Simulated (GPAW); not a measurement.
**Mn pairs in GaAs: coupling against distance with U = 4 eV on Mn d**

Two Mn atoms replace host atoms of GaAs on its cation sites. How does their coupling change with their distance?

Calculated with GPAW 26.7.0; PBE with U = 4 eV on Mn d; plane waves with GPAW's PAW setups, scalar-relativistic.

## (1) The structure

The structure is orthorhombic, space group Cmm2 (No. 35). The conventional cell has a = 15.989 Å, b = 15.989 Å, c = 5.653 Å, α = 90.00°, β = 90.00°, γ = 90.00°. Nearest to Mn lie 4 As at 2.45 Å. As has 3 Ga at 2.45 Å and 1 Mn at 2.45 Å nearest. Ga has 4 As at 2.45 Å nearest. Nearest to As lie 4 Ga at 2.45 Å. Nearest to Ga lie 4 As at 2.45 Å. As has 4 Ga at 2.45 Å nearest. Model cell: substitutional dopants on the host's lattice, its constants typed without a cited source, atoms not relaxed. Farther neighbours are not listed.

This is the first member shown.

## (2) The first member

This run shows input and output; the others differ as the table says.

Contents of order1.py:

```python
import json
import numpy as np
from ase import Atoms
from ase.parallel import paropen, parprint
from gpaw import GPAW

atoms = Atoms(['Mn', 'As', 'Ga', 'As', 'Ga', 'As', 'Ga', 'As', 'Ga', 'As', 'Ga', 'As', 'Ga', 'As', 'Ga', 'As', 'Ga', 'As', 'Ga', 'As', 'Ga', 'As', 'Ga', 'As', 'Ga', 'As', 'Ga', 'As', 'Ga', 'As', 'Mn', 'As'],
    cell=[[11.306, 0.0, 0.0],
         [0.0, 11.306, 0.0],
         [0.0, 0.0, 5.653]],
    scaled_positions=[[0.0, 0.0, 0.0],
         [0.125, 0.125, 0.25],
         [0.0, 0.25, 0.5],
         [0.125, 0.375, 0.75],
         [0.25, 0.0, 0.5],
         [0.375, 0.125, 0.75],
         [0.25, 0.25, 0.0],
         [0.375, 0.375, 0.25],
         [0.0, 0.5, 0.0],
         [0.125, 0.625, 0.25],
         [0.0, 0.75, 0.5],
         [0.125, 0.875, 0.75],
         [0.25, 0.5, 0.5],
         [0.375, 0.625, 0.75],
         [0.25, 0.75, 0.0],
         [0.375, 0.875, 0.25],
         [0.5, 0.0, 0.0],
         [0.625, 0.125, 0.25],
         [0.5, 0.25, 0.5],
         [0.625, 0.375, 0.75],
         [0.75, 0.0, 0.5],
         [0.875, 0.125, 0.75],
         [0.75, 0.25, 0.0],
         [0.875, 0.375, 0.25],
         [0.5, 0.5, 0.0],
         [0.625, 0.625, 0.25],
         [0.5, 0.75, 0.5],
         [0.625, 0.875, 0.75],
         [0.75, 0.5, 0.5],
         [0.875, 0.625, 0.75],
         [0.75, 0.75, 0.0],
         [0.875, 0.875, 0.25]],
    pbc=True,
    magmoms=[4.5, 0.0, 0.0, 0.0, 0.0, 0.0, 0.0, 0.0, 0.0, 0.0, 0.0, 0.0, 0.0, 0.0, 0.0, 0.0, 0.0, 0.0, 0.0, 0.0, 0.0, 0.0, 0.0, 0.0, 0.0, 0.0, 0.0, 0.0, 0.0, 0.0, 4.5, 0.0])
atoms.calc = GPAW(mode={'name': 'pw', 'ecut': 450},
    xc='PBE',
    kpts={'size': (3, 3, 5), 'gamma': True},
    occupations={'name': 'fermi-dirac', 'width': 0.05},
    convergence={'density': 1e-05, 'energy': 1e-05},
    maxiter=200,
    mixer={'name': 'pulay', 'beta': 0.05, 'nmaxold': 6, 'weight': 50},
    setups={'Mn': ':d,4.0'},
    symmetry={'tolerance': 1e-4},
    txt='order1.txt')
e = atoms.get_potential_energy(force_consistent=True)
res = {'free_energy': e, 'energy_sigma0': atoms.get_potential_energy(), 'fermi_energy': atoms.calc.get_fermi_level()}
res['moments'] = atoms.get_magnetic_moments().tolist()
res['total'] = atoms.get_magnetic_moment()
parprint('site moments (muB):', np.round(res['moments'], 3))
parprint(f"total moment: {res['total']:.3f} muB")
parprint(f'free energy: {e:.6f} eV')
atoms.calc.write('order1.gpw')
with paropen('results.json', 'w') as f:
    json.dump(res, f)
```

The run is started by

```
$ OMP_NUM_THREADS=1 mpirun -n 4 gpaw python order1.py > order1.log
```

Numbers of over 12 decimals in the logs are rounded to 6 here.

What it wrote:

```text
site moments (muB): [ 4.226e+00 -7.100e-02  6.000e-03 -1.600e-02  6.000e-03 -1.600e-02
  1.000e-03 -2.100e-02  4.000e-03 -1.400e-02  1.700e-02 -5.700e-02
 -1.000e-03 -1.600e-02  4.000e-03 -1.600e-02  4.000e-03 -1.400e-02
 -1.000e-03 -1.600e-02  1.700e-02 -5.700e-02  4.000e-03 -1.600e-02
  1.000e-03 -7.100e-02  6.000e-03 -5.700e-02  6.000e-03 -5.700e-02
  4.226e+00 -1.390e-01]
total moment: 8.128 muB
free energy: -140.272768 eV

--- order1.txt ---
Input parameters:
  mode=PW(ecut=450),
  convergence={'density': 1e-05, 'energy': 1e-05},
  kpts=MonkhorstPack(size=(3, 3, 5), gamma=True),
  maxiter=200,
  mixer=Pulay(name='pulay', nmaxold=6, beta=0.05, weight=50, sigma=0.015, g_ss=None),
  occupations=Occupations(name='fermi-dirac', width=0.05),
  setups={'Mn': ':d,4.0'},
  symmetry=Symmetry(tolerance=0.0001),
  xc=XC(name='PBE')

Diagonalizing LCAO Hamiltonian
Converting LCAO to pw mode
        .---------------------------.
       /|                           |
      / |                           |
     /  |  As            As         |
    /   |       As            As    |
   /  Ga|           Ga              |
  /    As         As As         As  |
 *      .--Ga-------------Ga--------.
 |     / As As         As As       /
 | Ga /      Ga  Ga        Mn     /
 |   Ga Ga    As   Ga Ga    As   /
 |  /As            As           /
 | /      Ga            Ga     /
 |/                           /
 Mn------------Ga------------*

Atoms  # Å, Bohr magnetons
|    | symbol |        x |        y |        z |    initial magnetic moments |
|----|--------|----------|----------|----------|-----------------------------|
[...]
Zero:              0.444751
  External:          0.000000
  Xc:             -193.591283
  Entropy:          -0.042139
  Spinorbit:         0.000000
  ----------------------------
  Free energy:    -140.272768
  Extrapolated:   -140.251698

dipole moment: (-111.972290, -111.972290, -111.852228)  # |e|*Ang

Total magnetic moment: (0.000000, 0.000000, 8.128258)

Local magnetic moments
|        x |        y |         z |
|----------|----------|-----------|
| 0.000000 | 0.000000 |  4.226409 |  # Mn   0
| 0.000000 | 0.000000 | -0.071206 |  # As   1
| 0.000000 | 0.000000 |  0.006433 |  # Ga   2
| 0.000000 | 0.000000 | -0.016203 |  # As   3
| 0.000000 | 0.000000 |  0.006433 |  # Ga   4
[...]
| 0.000000 | 0.000000 |  0.006433 |  # Ga  28
| 0.000000 | 0.000000 | -0.057295 |  # As  29
| 0.000000 | 0.000000 |  4.226409 |  # Mn  30
| 0.000000 | 0.000000 | -0.138741 |  # As  31

Fermi level: 4.651
Eigenvalues  # (at kpt = [0.000, 0.000, 0.000])
| band index |      eig [eV] | occ [0-1] |      eig [eV] | occ [0-1] |
|------------|---------------|-----------|---------------|-----------|
|          0 |       -76.529 |     1.000 |       -71.814 |     1.000 |
|        ... |               |           |               |           |
|         67 |         3.263 |     1.000 |         3.724 |     1.000 |
|         68 |         3.263 |     1.000 |         3.756 |     1.000 |
|         69 |         3.326 |     1.000 |         4.612 |     0.687 |
|         70 |         3.398 |     1.000 |         4.639 |     0.557 |
[...]
|         80 |         5.297 |     0.000 |         6.873 |     0.000 |
|         81 |         5.430 |     0.000 |         7.023 |     0.000 |
|         82 |         5.757 |     0.000 |         7.157 |     0.000 |
|        ... |               |           |               |           |
|        100 |         8.644 |     0.000 |         8.925 |     0.000 |

No gap
No difference between direct/indirect transitions

[key lines of the parts left out:]
Converged in 31 steps
```

Run time: 7.7 min. Hardware: 4 MPI ranks of AMD EPYC 9B14 (Zen 4), shared host; peak memory 2.7 GiB; 31 min of CPU time.

After 31 cycles the largest moment stands at 4.23 μB.

## (3) The series

All use a 3×3×5 mesh. Each member is run with parallel and with opposed moments. For E = −J e1·e2 with unit vectors, counted once a pair, J = (E_opposed − E_parallel) / 2n, n being the images of the partner at that distance, since the cell repeats. Farther images are folded into J, and in so small a cell they can weigh as much as the nearest, so J is an effective number of this cell and no pair coupling.

| distance (Å) | atoms, n | parallel (eV) | opposed (eV) | opposed less parallel (meV) | J (meV) | mean moment, parallel (μB) | mean moment, opposed (μB) | net moment, parallel (μB a cell) |
| --- | --- | --- | --- | --- | --- | --- | --- | --- |
| 4.00 | 32, 1 | -140.2728 | -140.0808 | +191.99 | +96.00 | 4.23 | 4.26 | 8.13 |
| 5.65 | 32, 2 | -140.2307 | -140.0846 | +146.09 | +36.52 | 4.22 | 4.26 | 8.07 |
| 6.92 | 32, 4 | -140.2177 | -140.1247 | +92.93 | +11.62 | 4.24 | 4.26 | 8.20 |
| 7.99 | 32, 4 | -140.2270 | -140.0882 | +138.89 | +17.36 | 4.23 | 4.27 | 8.15 |

```
distance (Å) 6.92: J = +92.93 / (2 × 4) = +11.62 meV
```

## (4) Outcome

```
strongest coupling : +96.00 meV at distance (Å) 4.00
parallel lower at  : 4.00, 5.65, 6.92, 7.99
opposed lower at   : no member
```

Parallel moments are lower wherever the coupling is resolved; it is strongest at distance (Å) 4.00, +96.00 meV, and stands at +17.36 meV for the last member. Differences under about 1 meV are not resolved, and mesh and smearing were not tested in this series. The atoms were not relaxed, which can shift moments and couplings. The cells are small and neutral, with no compensating defects, so carriers and concentrations exceed those of most samples. Trends hold for the rows shown; the series may have further members. Spin–orbit coupling is left out.

[Logs and program files are shortened in this print: banners, set-up blocks, solver, clock and traceback lines can be left out without a mark of their own.]

[Logs are printed without paths, hosts, clocks, repeated set-up lines and the standing remarks that a program may print on its own settings, such as how far it seeks lower states.]

[Hosts, paths, dates, database ids (printed as entryN), source tags and the programs' standing remarks are cut or masked in the printed files.]

[Where a cell is said to come from a database of computed structures, the database is the Materials Project.]
